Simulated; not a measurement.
# The potential step between two gates: honeycomb GaP bilayer, AB

Two oppositely charged gates put a neutral stack in a displacement field D. The voltage between them is D/ε₀ times an electrical distance, shorter than the real one because the stack screens.

Set-up. Plane waves with PAW datasets (the program's set soft_2), PBE-D3(BJ); isolated slab, charged sheets 5 Å from the outer atoms behind model barriers, atoms held. Voltages count from the uncharged case.

| run | D/ε₀ (V/nm) | step in an electron's potential, upper less lower gate (eV) |
| --- | --- | --- |
| run 1 | −1.810 | −1.422 |
| run 2 | 0.000 | 0.000 |
| run 3 | 0.905 | 0.713 |
| run 4 | 1.810 | 1.427 |
| run 5 | 2.714 | 2.141 |
| run 6 | 3.619 | ? |

**Question.** What value belongs in the row marked “?”, and how far can the other rows tell?

A least-squares line through the 5 rows shown has slope 0.7876 and intercept 0.0017; no row lies more than 0.002 eV off it. The size of the slope, 0.788 nm, is the electrical distance; the sheets are 1.396 nm apart, and screening reaches beyond the outer atoms. At 3.619 it gives 0.7876 × 3.619 + 0.0017 = 2.852 eV, beyond the rows fitted. Rounding and scatter of the rows alone allow about ±0.002 eV there.

The run itself gives 2.857 eV: a miss of +0.005 eV, or 0.2 % of the value. Screening stays linear to within 1 % over this range.

Caveats: The gates are model sheets, not atoms.

Measured cost of this study's runs, whether or not they are used above (PBE-D3(BJ), GaP, 4 atoms, cutoff 420 eV), all on 4 threads of Intel Xeon 6975P-C (Granite Rapids), shared host:

| run | k-mesh | runs | wall time |
| --- | --- | --- | --- |
| cell relaxation | 12×12×1 | 1 | 22 s |
| SCF, bands and DOS | 42×42×1 | 3 | 34 to 41 s each |
| SCF and bands | 42×42×1 | 3 | 37 to 39 s each |
